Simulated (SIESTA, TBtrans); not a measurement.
## Transport through 2 layers of ZrN(001) between Ta(100) leads (relaxed at zero bias, lead layers held), first of a series

How does the conductance change along a series of junctions, the first being 2 layers of ZrN(001) between Ta(100) leads (relaxed at zero bias, lead layers held)? The current runs along the third cell vector; the first and last atoms are layers of the leads.

Calculated with SIESTA 5.4.2 and TBtrans 5.4.2; PBE, numerical atomic orbitals (DZP), PseudoDojo norm-conserving files converted to PSML; Green functions with half-infinite leads, in the first sound run; inputs show where later runs differ.

Report form: the programs' logs are mostly left out.

## (1) The starting structure

The cell holds 16 atoms: 12 Ta, 2 N and 2 Zr. Its edges and angles: a = 3.320 Å, b = 3.320 Å, c = 24.900 Å, α = 90.0°, β = 90.0°, γ = 90.0°. Regions: left electrode layer, 4 atoms (4 Ta); scattering region, 8 atoms (4 Ta, 2 N and 2 Zr); right electrode layer, 4 atoms (4 Ta). The structure's axis is c.

## (2) Relaxation with the leads held

Contact distances set the coupling to the leads, so they are relaxed before any transport step; the lead layers are held so that they stay copies of the electrode cell.

Input file RELAX.fdf:

```
SystemLabel RELAX
NumberOfAtoms 16
NumberOfSpecies 3
%block ChemicalSpeciesLabel
  1 73 Ta
  2 7 N
  3 40 Zr
%endblock ChemicalSpeciesLabel
LatticeConstant 1.0 Ang
%block LatticeVectors
  3.320000 0.000000 0.000000
  0.000000 3.320000 0.000000
  0.000000 0.000000 24.900000
%endblock LatticeVectors
AtomicCoordinatesFormat Ang
%block AtomicCoordinatesAndAtomicSpecies
  0.000000 0.000000 0.830000 1
  1.660000 1.660000 2.490000 1
  0.000000 0.000000 4.150000 1
  1.660000 1.660000 5.810000 1
  0.000000 0.000000 7.470000 1
  1.660000 1.660000 9.130000 1
  1.660000 1.660000 11.330000 2
  0.000000 0.000000 11.330000 3
  0.000000 0.000000 13.570000 2
  1.660000 1.660000 13.570000 3
  0.000000 0.000000 15.770000 1
  1.660000 1.660000 17.430000 1
  0.000000 0.000000 19.090000 1
  1.660000 1.660000 20.750000 1
  0.000000 0.000000 22.410000 1
  1.660000 1.660000 24.070000 1
%endblock AtomicCoordinatesAndAtomicSpecies
XC.Functional GGA
XC.Authors PBE
PAO.BasisSize DZP
PAO.EnergyShift 0.01 Ry
PAO.SplitNorm 0.15
Mesh.Cutoff 200 Ry
ElectronicTemperature 1200 K
Spin non-polarized
MaxSCFIterations 100
SCF.MustConverge false
SCF.DM.Tolerance 0.001
SCF.H.Tolerance 0.01 eV
SCF.Mixer.Method Pulay
SCF.Mixer.Weight 0.1
SCF.Mixer.History 8
WriteMullikenPop 1
%block kgrid.MonkhorstPack
  4 0 0 0.0
  0 4 0 0.0
  0 0 1 0.0
%endblock kgrid.MonkhorstPack
MD.TypeOfRun Broyden
MD.Steps 14
MD.MaxForceTol 0.1 eV/Ang
MD.MaxDispl 0.15 Ang
Geometry.Must.Converge false
WriteForces true
WriteMDXmol true
%block Geometry.Constraints
  atom [1 -- 4]
  atom [13 -- 16]
%endblock Geometry.Constraints
```

Launch:

```bash
$ OMP_NUM_THREADS=1 mpirun -n 8 siesta RELAX.fdf > rlx0.out
```

It took 77 s on 8 MPI ranks of Arm Neoverse N1, shared host; peak memory 1.6 GiB.

Relaxation path:

| step | energy less that of the first step (eV) |
| --- | --- |
| 1 | 0.0000 |
| 2 | -0.0409 |

The atoms that moved most (Å):

| atom | dx | dy | dz | length |
| --- | --- | --- | --- | --- |
| Ta12 | 0.000 | 0.000 | -0.064 | 0.064 |
| Ta5 | 0.000 | 0.000 | 0.064 | 0.064 |
| N9 | 0.000 | 0.000 | 0.055 | 0.055 |
| N7 | 0.000 | 0.000 | -0.055 | 0.055 |
| Zr10 | 0.000 | 0.000 | -0.015 | 0.015 |
| Zr8 | 0.000 | 0.000 | 0.015 | 0.015 |
| Ta6 | 0.000 | 0.000 | -0.007 | 0.007 |
| Ta11 | 0.000 | 0.000 | 0.007 | 0.007 |

Final coordinates:

```xyz
16
Lattice="3.3200 0.0000 0.0000 0.0000 3.3200 0.0000 0.0000 0.0000 24.9000" Properties=species:S:1:pos:R:3 pbc="T T T"
Ta    0.0000    0.0000    0.8300
Ta    1.6600    1.6600    2.4900
Ta    0.0000    0.0000    4.1500
Ta    1.6600    1.6600    5.8100
Ta    0.0000    0.0000    7.5337
Ta    1.6600    1.6600    9.1231
N     1.6600    1.6600   11.2748
Zr    0.0000    0.0000   11.3446
N     0.0000    0.0000   13.6253
Zr    1.6600    1.6600   13.5554
Ta    0.0000    0.0000   15.7768
Ta    1.6600    1.6600   17.3662
Ta    0.0000    0.0000   19.0900
Ta    1.6600    1.6600   20.7500
Ta    0.0000    0.0000   22.4100
Ta    1.6600    1.6600   24.0700
```

This step gave:

| Property | Result |
| --- | --- |
| free energy | -24574.9076 eV |
| Fermi energy | -3.731 eV |
| orbitals | 292 |
| largest force component on a free atom | 0.08131 eV/Å |
| geometry steps | 3 |

The path lists 2 of the run's 3 geometries; the energy of the last one is missing from the table. From the first geometry to the last the energy changes by -0.106 eV.

## (3) Bulk run of the lead

This step: PBE, numerical atomic orbitals (DZP), PseudoDojo norm-conserving files converted to PSML; periodic bulk run (SIESTA 5.4.2).

System of this step: principal layer of the lead. The cell holds 4 atoms: 4 Ta. Its edges and angles: a = 3.320 Å, b = 3.320 Å, c = 6.640 Å, α = 90.0°, β = 90.0°, γ = 90.0°. The structure's axis is c.

The half-infinite leads enter through self-energies, which come from the Hamiltonian of one bulk principal layer. This run also gives the lead's Fermi level, to which the junction is matched.

Input file ELEC.fdf:

```
SystemLabel ELEC
NumberOfAtoms 4
NumberOfSpecies 3
%block ChemicalSpeciesLabel
  1 73 Ta
  2 7 N
  3 40 Zr
%endblock ChemicalSpeciesLabel
LatticeConstant 1.0 Ang
%block LatticeVectors
  3.320000 0.000000 0.000000
  0.000000 3.320000 0.000000
  0.000000 0.000000 6.640000
%endblock LatticeVectors
AtomicCoordinatesFormat Ang
%block AtomicCoordinatesAndAtomicSpecies
  0.000000 0.000000 0.830000 1
  1.660000 1.660000 2.490000 1
  0.000000 0.000000 4.150000 1
  1.660000 1.660000 5.810000 1
%endblock AtomicCoordinatesAndAtomicSpecies
XC.Functional GGA
XC.Authors PBE
PAO.BasisSize DZP
PAO.EnergyShift 0.01 Ry
PAO.SplitNorm 0.15
Mesh.Cutoff 300 Ry
ElectronicTemperature 300 K
Spin non-polarized
MaxSCFIterations 200
SCF.MustConverge true
SCF.DM.Tolerance 0.0001
SCF.H.Tolerance 0.001 eV
SCF.Mixer.Method Pulay
SCF.Mixer.Weight 0.05
SCF.Mixer.History 10
WriteMullikenPop 1
%block kgrid.MonkhorstPack
  8 0 0 0.0
  0 8 0 0.0
  0 0 14 0.0
%endblock kgrid.MonkhorstPack
Diag.ParallelOverK true
TS.HS.Save true
TS.DE.Save true
```

Launch:

```bash
$ OMP_NUM_THREADS=1 mpirun -n 8 siesta ELEC.fdf > s0.lead.out
```

Run time: 15 s. Hardware: 8 MPI ranks; peak memory 1.5 GiB.

This step gave:

| Quantity | Value |
| --- | --- |
| free energy | -7083.1766 eV |
| Fermi energy | -3.542 eV |
| orbitals | 76 |
| largest coupling past the next principal layer | 0 eV |

SIESTA lists orbital radii in bohr. The longest on the lead's atoms, 6.78 bohr, is 3.59 Å, so two such orbitals overlap up to 7.17 Å; the nearest atoms of layers two apart are 8.63 Å apart. The projectors of the pseudopotentials let the Hamiltonian reach a little farther than the overlap.

A principal layer may touch only the next one. The stored Hamiltonian has no element past the next layer.

## (4) The junction at zero bias, 16 atoms, case layers 2

This step: PBE, numerical atomic orbitals (DZP), PseudoDojo norm-conserving files converted to PSML; periodic run of the junction (SIESTA 5.4.2).

System of this step: 2 layers of ZrN(001) between Ta(100) leads as built, then relaxed. The cell holds 16 atoms: 12 Ta, 2 N and 2 Zr. Cell: a = 3.320 Å, b = 3.320 Å, c = 24.900 Å, α = 90.0°, β = 90.0°, γ = 90.0°. Regions: left electrode layer, 4 atoms (4 Ta); scattering region, 8 atoms (4 Ta, 2 N and 2 Zr); right electrode layer, 4 atoms (4 Ta). The structure's axis is c.

The junction runs as a periodic cell, and its Hamiltonian is saved for the transmission.

Input file DEV.fdf:

```
SystemLabel DEV
NumberOfAtoms 16
NumberOfSpecies 3
%block ChemicalSpeciesLabel
  1 73 Ta
  2 7 N
  3 40 Zr
%endblock ChemicalSpeciesLabel
LatticeConstant 1.0 Ang
%block LatticeVectors
  3.320000 0.000000 0.000000
  0.000000 3.320000 0.000000
  0.000000 0.000000 24.900000
%endblock LatticeVectors
AtomicCoordinatesFormat Ang
%block AtomicCoordinatesAndAtomicSpecies
  0.000000 0.000000 0.830000 1
  1.660000 1.660000 2.490000 1
  0.000000 0.000000 4.150000 1
  1.660000 1.660000 5.810000 1
  0.000000 0.000000 7.533743 1
  1.660000 1.660000 9.123141 1
  1.660000 1.660000 11.274846 2
  0.000000 0.000000 11.344602 3
  0.000000 0.000000 13.625335 2
  1.660000 1.660000 13.555360 3
  0.000000 0.000000 15.776819 1
  1.660000 1.660000 17.366163 1
  0.000000 0.000000 19.090000 1
  1.660000 1.660000 20.750000 1
  0.000000 0.000000 22.410000 1
  1.660000 1.660000 24.070000 1
%endblock AtomicCoordinatesAndAtomicSpecies
XC.Functional GGA
XC.Authors PBE
PAO.BasisSize DZP
PAO.EnergyShift 0.01 Ry
PAO.SplitNorm 0.15
Mesh.Cutoff 300 Ry
ElectronicTemperature 300 K
Spin non-polarized
MaxSCFIterations 200
SCF.MustConverge true
SCF.DM.Tolerance 0.0001
SCF.H.Tolerance 0.001 eV
SCF.Mixer.Method Pulay
SCF.Mixer.Weight 0.05
SCF.Mixer.History 10
WriteMullikenPop 1
%block kgrid.MonkhorstPack
  8 0 0 0.0
  0 8 0 0.0
  0 0 2 0.0
%endblock kgrid.MonkhorstPack
%block TS.Elecs
  Left
  Right
%endblock TS.Elecs
%block TS.Elec.Left
  HS ELEC.TSHS
  DM-init bulk
  chemical-potential Left
  semi-inf-direction -A3
  electrode-position 1
  bulk true
  Eta 0.0001 eV
  Out-of-core true
  tbt.Out-of-core false
%endblock TS.Elec.Left
%block TS.Elec.Right
  HS ELEC.TSHS
  DM-init bulk
  chemical-potential Right
  semi-inf-direction +A3
  electrode-position end -1
  bulk true
  Eta 0.0001 eV
  Out-of-core true
  tbt.Out-of-core false
%endblock TS.Elec.Right
%block TS.ChemPots
  Left
  Right
%endblock TS.ChemPots
%block TS.ChemPot.Left
  mu V/2
  contour.eq
    begin
      C-Left
      T-Left
    end
%endblock TS.ChemPot.Left
%block TS.Contour.C-Left
  part circle
  from -90.0 eV + V/2 to -10 kT + V/2
  points 40
  method g-legendre
%endblock TS.Contour.C-Left
%block TS.Contour.T-Left
  part tail
  from prev to inf
  points 10
  method g-fermi
%endblock TS.Contour.T-Left
%block TS.ChemPot.Right
  mu -V/2
  contour.eq
    begin
      C-Right
      T-Right
    end
%endblock TS.ChemPot.Right
%block TS.Contour.C-Right
  part circle
  from -90.0 eV - V/2 to -10 kT - V/2
  points 40
  method g-legendre
%endblock TS.Contour.C-Right
%block TS.Contour.T-Right
  part tail
  from prev to inf
  points 10
  method g-fermi
%endblock TS.Contour.T-Right
TS.Elecs.Neglect.Principal true
TS.Contours.Eq.Pole 2.5 eV
%block TS.Contours.nEq
  neq
%endblock TS.Contours.nEq
%block TS.Contour.nEq.neq
  part line
  from -|V|/2 - 5 kT to |V|/2 + 5 kT
  delta 0.02 eV
  method mid-rule
%endblock TS.Contour.nEq.neq
Diag.ParallelOverK true
SaveElectrostaticPotential true
DM.UseSaveDM true
SolutionMethod diagon
TS.HS.Save true
```

Launch:

```bash
$ OMP_NUM_THREADS=1 mpirun -n 8 siesta DEV.fdf > s0.scf0.out
```

Wall time 78 s (8 MPI ranks); peak memory 1.9 GiB.

This step gave:

* free energy: -24573.9856 eV
* Fermi energy: -3.705 eV
* orbitals: 292
* lead step: 0.01323 eV

This run is periodic; the leads' self-energies come in only at the next step. Counted from each run's Fermi level, the end layer's on-site energies lie 0.013 eV from those of the bulk electrode, a small step on average.

## (5) Transmission at zero bias, 16 atoms, case layers 2

This step: PBE, numerical atomic orbitals (DZP), PseudoDojo norm-conserving files converted to PSML; Hamiltonian of the periodic cell between leads' self-energies (TBtrans 5.4.2).

T(E) comes from the Green function of the saved Hamiltonian with both leads attached, energy by energy.

Input file TBT.fdf:

```
TS.Voltage 0 eV
TBT.HS DEV.TSHS
%block TBT.k
  16 0 0 0.0
  0 16 0 0.0
  0 0 1 0.0
%endblock TBT.k
%block TBT.Contour.line
  from -1.02 eV to 1.02 eV
  delta 0.04 eV
  method mid-rule
%endblock TBT.Contour.line
TBT.T.Bulk true
TBT.DOS.Gf true
TBT.T.Eig 0
TBT.Elecs.Eta 0.0001 eV
%include DEV.fdf
```

Launch:

```bash
$ OMP_NUM_THREADS=1 mpirun -n 8 tbtrans TBT.fdf > s0.tbt0.out
```

The job ended after 81 s (8 MPI ranks; peak memory 0.38 GiB).

This step gave:

```
transmission at the Fermi level : 0.4285
open channels of the lead       : 2.557
conductance                     : 0.4568 G₀
conductance per area            : 3.21e14 S/m²
```

One spin. Transmission against energy, zero at the Fermi level:

| energy (eV) | transmission |
| --- | --- |
| -1.000 | 0.403 |
| -0.960 | 0.439 |
| -0.880 | 0.466 |
| -0.840 | 0.449 |
| -0.800 | 0.456 |
| -0.720 | 0.444 |
| -0.680 | 0.401 |
| -0.640 | 0.366 |
| -0.560 | 0.391 |
| -0.520 | 0.420 |
| -0.440 | 0.477 |
| -0.400 | 0.460 |
| -0.360 | 0.434 |
| -0.280 | 0.583 |
| -0.240 | 0.599 |
| -0.200 | 0.580 |
| -0.120 | 0.532 |
| -0.080 | 0.503 |
| -0.040 | 0.479 |
| 0.000 | 0.429 |
| 0.040 | 0.460 |
| 0.080 | 0.453 |
| 0.120 | 0.442 |
| 0.200 | 0.425 |
| 0.240 | 0.424 |
| 0.280 | 0.429 |
| 0.360 | 0.408 |
| 0.400 | 0.373 |
| 0.440 | 0.349 |
| 0.520 | 0.279 |
| 0.560 | 0.309 |
| 0.640 | 0.219 |
| 0.680 | 0.179 |
| 0.720 | 0.159 |
| 0.800 | 0.183 |
| 0.840 | 0.168 |
| 0.880 | 0.186 |
| 0.960 | 0.233 |
| 1.000 | 0.256 |

At the mean Fermi level; k in fractions of b1, b2. Transmission by k, the first 40 of 130 rows:

| k1 | k2 | weight | t |
| --- | --- | --- | --- |
| -0.4375 | 0 | 0.007812 | 0.08258 |
| -0.375 | 0 | 0.007812 | 0.3523 |
| -0.3125 | 0 | 0.007812 | 0.9733 |
| -0.25 | 0 | 0.007812 | 1.276 |
| -0.1875 | 0 | 0.007812 | 1.915 |
| -0.125 | 0 | 0.007812 | 0.3523 |
| -0.0625 | 0 | 0.007812 | 0.02479 |
| 0 | 0 | 0.003906 | 0.09035 |
| 0.5 | 0 | 0.003906 | 0.05378 |
| -0.4375 | 0.0625 | 0.007812 | 0.3197 |
| -0.375 | 0.0625 | 0.007812 | 0.7594 |
| -0.3125 | 0.0625 | 0.007812 | 1.021 |
| -0.25 | 0.0625 | 0.007812 | 1.096 |
| -0.1875 | 0.0625 | 0.007812 | 1.158 |
| -0.125 | 0.0625 | 0.007812 | 0.04354 |
| -0.0625 | 0.0625 | 0.007812 | 0.1728 |
| 0 | 0.0625 | 0.007812 | 0.02479 |
| 0.0625 | 0.0625 | 0.007812 | 0.1728 |
| 0.125 | 0.0625 | 0.007812 | 0.04354 |
| 0.1875 | 0.0625 | 0.007812 | 1.158 |
| 0.25 | 0.0625 | 0.007812 | 1.096 |
| 0.3125 | 0.0625 | 0.007812 | 1.021 |
| 0.375 | 0.0625 | 0.007812 | 0.7594 |
| 0.4375 | 0.0625 | 0.007812 | 0.3197 |
| 0.5 | 0.0625 | 0.007812 | 0.5403 |
| -0.4375 | 0.125 | 0.007812 | 0.6496 |
| -0.375 | 0.125 | 0.007812 | 0.3568 |
| -0.3125 | 0.125 | 0.007812 | 0.006005 |
| -0.25 | 0.125 | 0.007812 | 0.03773 |
| -0.1875 | 0.125 | 0.007812 | 0.1422 |
| -0.125 | 0.125 | 0.007812 | 0.8881 |
| -0.0625 | 0.125 | 0.007812 | 0.04354 |
| 0 | 0.125 | 0.007812 | 0.3523 |
| 0.0625 | 0.125 | 0.007812 | 0.04354 |
| 0.125 | 0.125 | 0.007812 | 0.8881 |
| 0.1875 | 0.125 | 0.007812 | 0.1422 |
| 0.25 | 0.125 | 0.007812 | 0.03773 |
| 0.3125 | 0.125 | 0.007812 | 0.006005 |
| 0.375 | 0.125 | 0.007812 | 0.3568 |
| 0.4375 | 0.125 | 0.007812 | 0.6496 |

Mulliken DOS an atom, one spin over height of the atomic layer and energy from the Fermi level.

Ten even steps from '0' (0.1 states/eV) to '9' (8.7 states/eV), each cell a mean:
```
200002
200002
300002
600005
400005
510015
600006
900009
500005
400005
400005
400004
400004
400005
300003
300003
400004
400004
400004
400004
400004
400004
```
Columns: height of the atomic layer (Å) from 7.53 to 17.4 (not evenly spaced); rows upwards: energy from the Fermi level (eV) from -1 to 1.

One spin. Table of open channels of the lead by energy, zero at the Fermi level:

| energy (eV) | open channels of the lead |
| --- | --- |
| -1.000 | 2.18 |
| -0.920 | 2.12 |
| -0.800 | 2.18 |
| -0.720 | 2.21 |
| -0.600 | 2.28 |
| -0.520 | 2.38 |
| -0.440 | 2.63 |
| -0.320 | 3.10 |
| -0.240 | 3.01 |
| -0.160 | 2.81 |
| -0.040 | 2.57 |
| 0.000 | 2.56 |
| 0.040 | 2.56 |
| 0.160 | 2.10 |
| 0.240 | 2.00 |
| 0.320 | 1.95 |
| 0.440 | 1.78 |
| 0.520 | 1.62 |
| 0.600 | 1.42 |
| 0.720 | 1.04 |
| 0.800 | 0.961 |
| 0.920 | 0.992 |
| 1.000 | 0.898 |

One spin; device region. Table of density of states, device by energy, zero at the Fermi level; read off at these points:

energy (eV), density of states, device (states/eV) and a bar from the least value:
```
   -1.000        9.1 #######
   -0.960       10.0 ########
   -0.880        9.4 #######
   -0.840        8.8 ######
   -0.800        9.6 #######
   -0.720       11.4 ##########
   -0.680        8.4 #####
   -0.640        8.6 ######
   -0.560        9.5 #######
   -0.520       12.4 ###########
   -0.440        9.3 #######
   -0.400        7.8 #####
   -0.360        7.4 ####
   -0.280        8.6 ######
   -0.240       11.2 #########
   -0.200       11.2 #########
   -0.120        9.4 #######
   -0.080        9.3 #######
   -0.040       10.0 ########
    0.000       10.2 ########
    0.040       10.3 ########
    0.080       10.3 ########
    0.120       10.1 ########
    0.200       10.1 ########
    0.240       11.1 #########
    0.280       12.5 ###########
    0.320       25.7 ##############################
    0.360       13.4 #############
    0.400       13.1 ############
    0.440       13.0 ############
    0.480       17.3 ##################
    0.520       12.0 ###########
    0.560       10.9 #########
    0.640       10.4 ########
    0.680       14.5 ##############
    0.720        9.1 #######
    0.800        7.3 ####
    0.840        4.7 
    0.880        5.4 #
    0.960        4.5 
    1.000        5.9 ##
```

The conductance is 0.457 G0. The layers next to the electrodes carry up to 7.1 times the density of states of their neighbours, as a mean over the energy window, which a clean join to the bulk electrodes would not give, so these densities of states aren't the junction's own. In two junctions of this kind that were run again with their own Hamiltonian in the electrode layers, the excess vanished and the conductance moved by 4 and 5 % (one of them with a smaller broadening too); single k-points can move more. By hand: With G0 = 2e²/h = 77.48 µS, G = 0.457 × 77.48 µS = 35.4 µS, a resistance of 28.3 kΩ a cell. Per area that is a resistance of 0.00311 Ω µm², or 2.56 fΩ m² once the contact resistance of the lead's 2.557 channels (thermal mean) is taken off.

## (6) Self-consistent junction, 0 V, 19 atoms, case layers 3

This step: PBE, numerical atomic orbitals (DZP), PseudoDojo norm-conserving files converted to PSML; periodic run of the junction (SIESTA 5.4.2).

System of this step: 3 layers of ZrN(001) between Ta(100) leads as built, then relaxed. The cell holds 19 atoms: 13 Ta, 3 N and 3 Zr. Its edges and angles: a = 3.320 Å, b = 3.320 Å, c = 28.800 Å, α = 90.0°, β = 90.0°, γ = 90.0°. Regions: left electrode layer, 4 atoms (4 Ta); scattering region, 11 atoms (5 Ta, 3 N and 3 Zr); right electrode layer, 4 atoms (4 Ta). The structure's axis is c.

Changed here: layers 3.

Changes to DEV.fdf since step 4:

```diff
@@ -1,3 +1,3 @@
 SystemLabel DEV
-NumberOfAtoms 16
+NumberOfAtoms 19
 NumberOfSpecies 3
@@ -12,3 +12,3 @@
   0.000000 3.320000 0.000000
-  0.000000 0.000000 24.900000
+  0.000000 0.000000 28.800000
 %endblock LatticeVectors
@@ -20,14 +20,17 @@
   1.660000 1.660000 5.810000 1
-  0.000000 0.000000 7.533743 1
-  1.660000 1.660000 9.123141 1
-  1.660000 1.660000 11.274846 2
-  0.000000 0.000000 11.344602 3
-  0.000000 0.000000 13.625335 2
-  1.660000 1.660000 13.555360 3
-  0.000000 0.000000 15.776819 1
-  1.660000 1.660000 17.366163 1
-  0.000000 0.000000 19.090000 1
-  1.660000 1.660000 20.750000 1
-  0.000000 0.000000 22.410000 1
-  1.660000 1.660000 24.070000 1
+  -0.000000 -0.000000 7.518434 1
+  1.660000 1.660000 9.110483 1
+  1.660000 1.660000 11.322604 2
+  -0.000000 -0.000000 11.175413 3
+  0.000000 0.000000 13.569093 2
+  1.660000 1.660000 13.568888 3
+  1.660000 1.660000 15.815891 2
+  -0.000000 -0.000000 15.962938 3
+  1.660000 1.660000 18.023532 1
+  -0.000000 0.000000 19.603149 1
+  1.660000 1.660000 21.282455 1
+  0.000000 0.000000 22.990000 1
+  1.660000 1.660000 24.650000 1
+  0.000000 0.000000 26.310000 1
+  1.660000 1.660000 27.970000 1
 %endblock AtomicCoordinatesAndAtomicSpecies
```

Launch:

```bash
$ OMP_NUM_THREADS=1 mpirun -n 8 siesta DEV.fdf > s1.scf0.out
```

It took 2.3 min on 8 MPI ranks; peak memory 2.1 GiB.

Numbers from this step:

| Item | Value |
| --- | --- |
| free energy | -28007.1553 eV |
| Fermi energy | -3.825 eV |
| orbitals | 343 |
| lead step | 0.001851 eV |

Counted from each run's Fermi level, the end layer's on-site energies lie 0.0019 eV from those of the bulk electrode, a small step on average.

(Part 1 of 2 ends here.)

[Logs are printed without paths, hosts, clocks, repeated set-up lines and the standing remarks that a program may print on its own settings, such as how far it seeks lower states.]

[Hosts, paths, dates, database ids (printed as entryN), source tags and the programs' standing remarks are cut or masked in the printed files.]
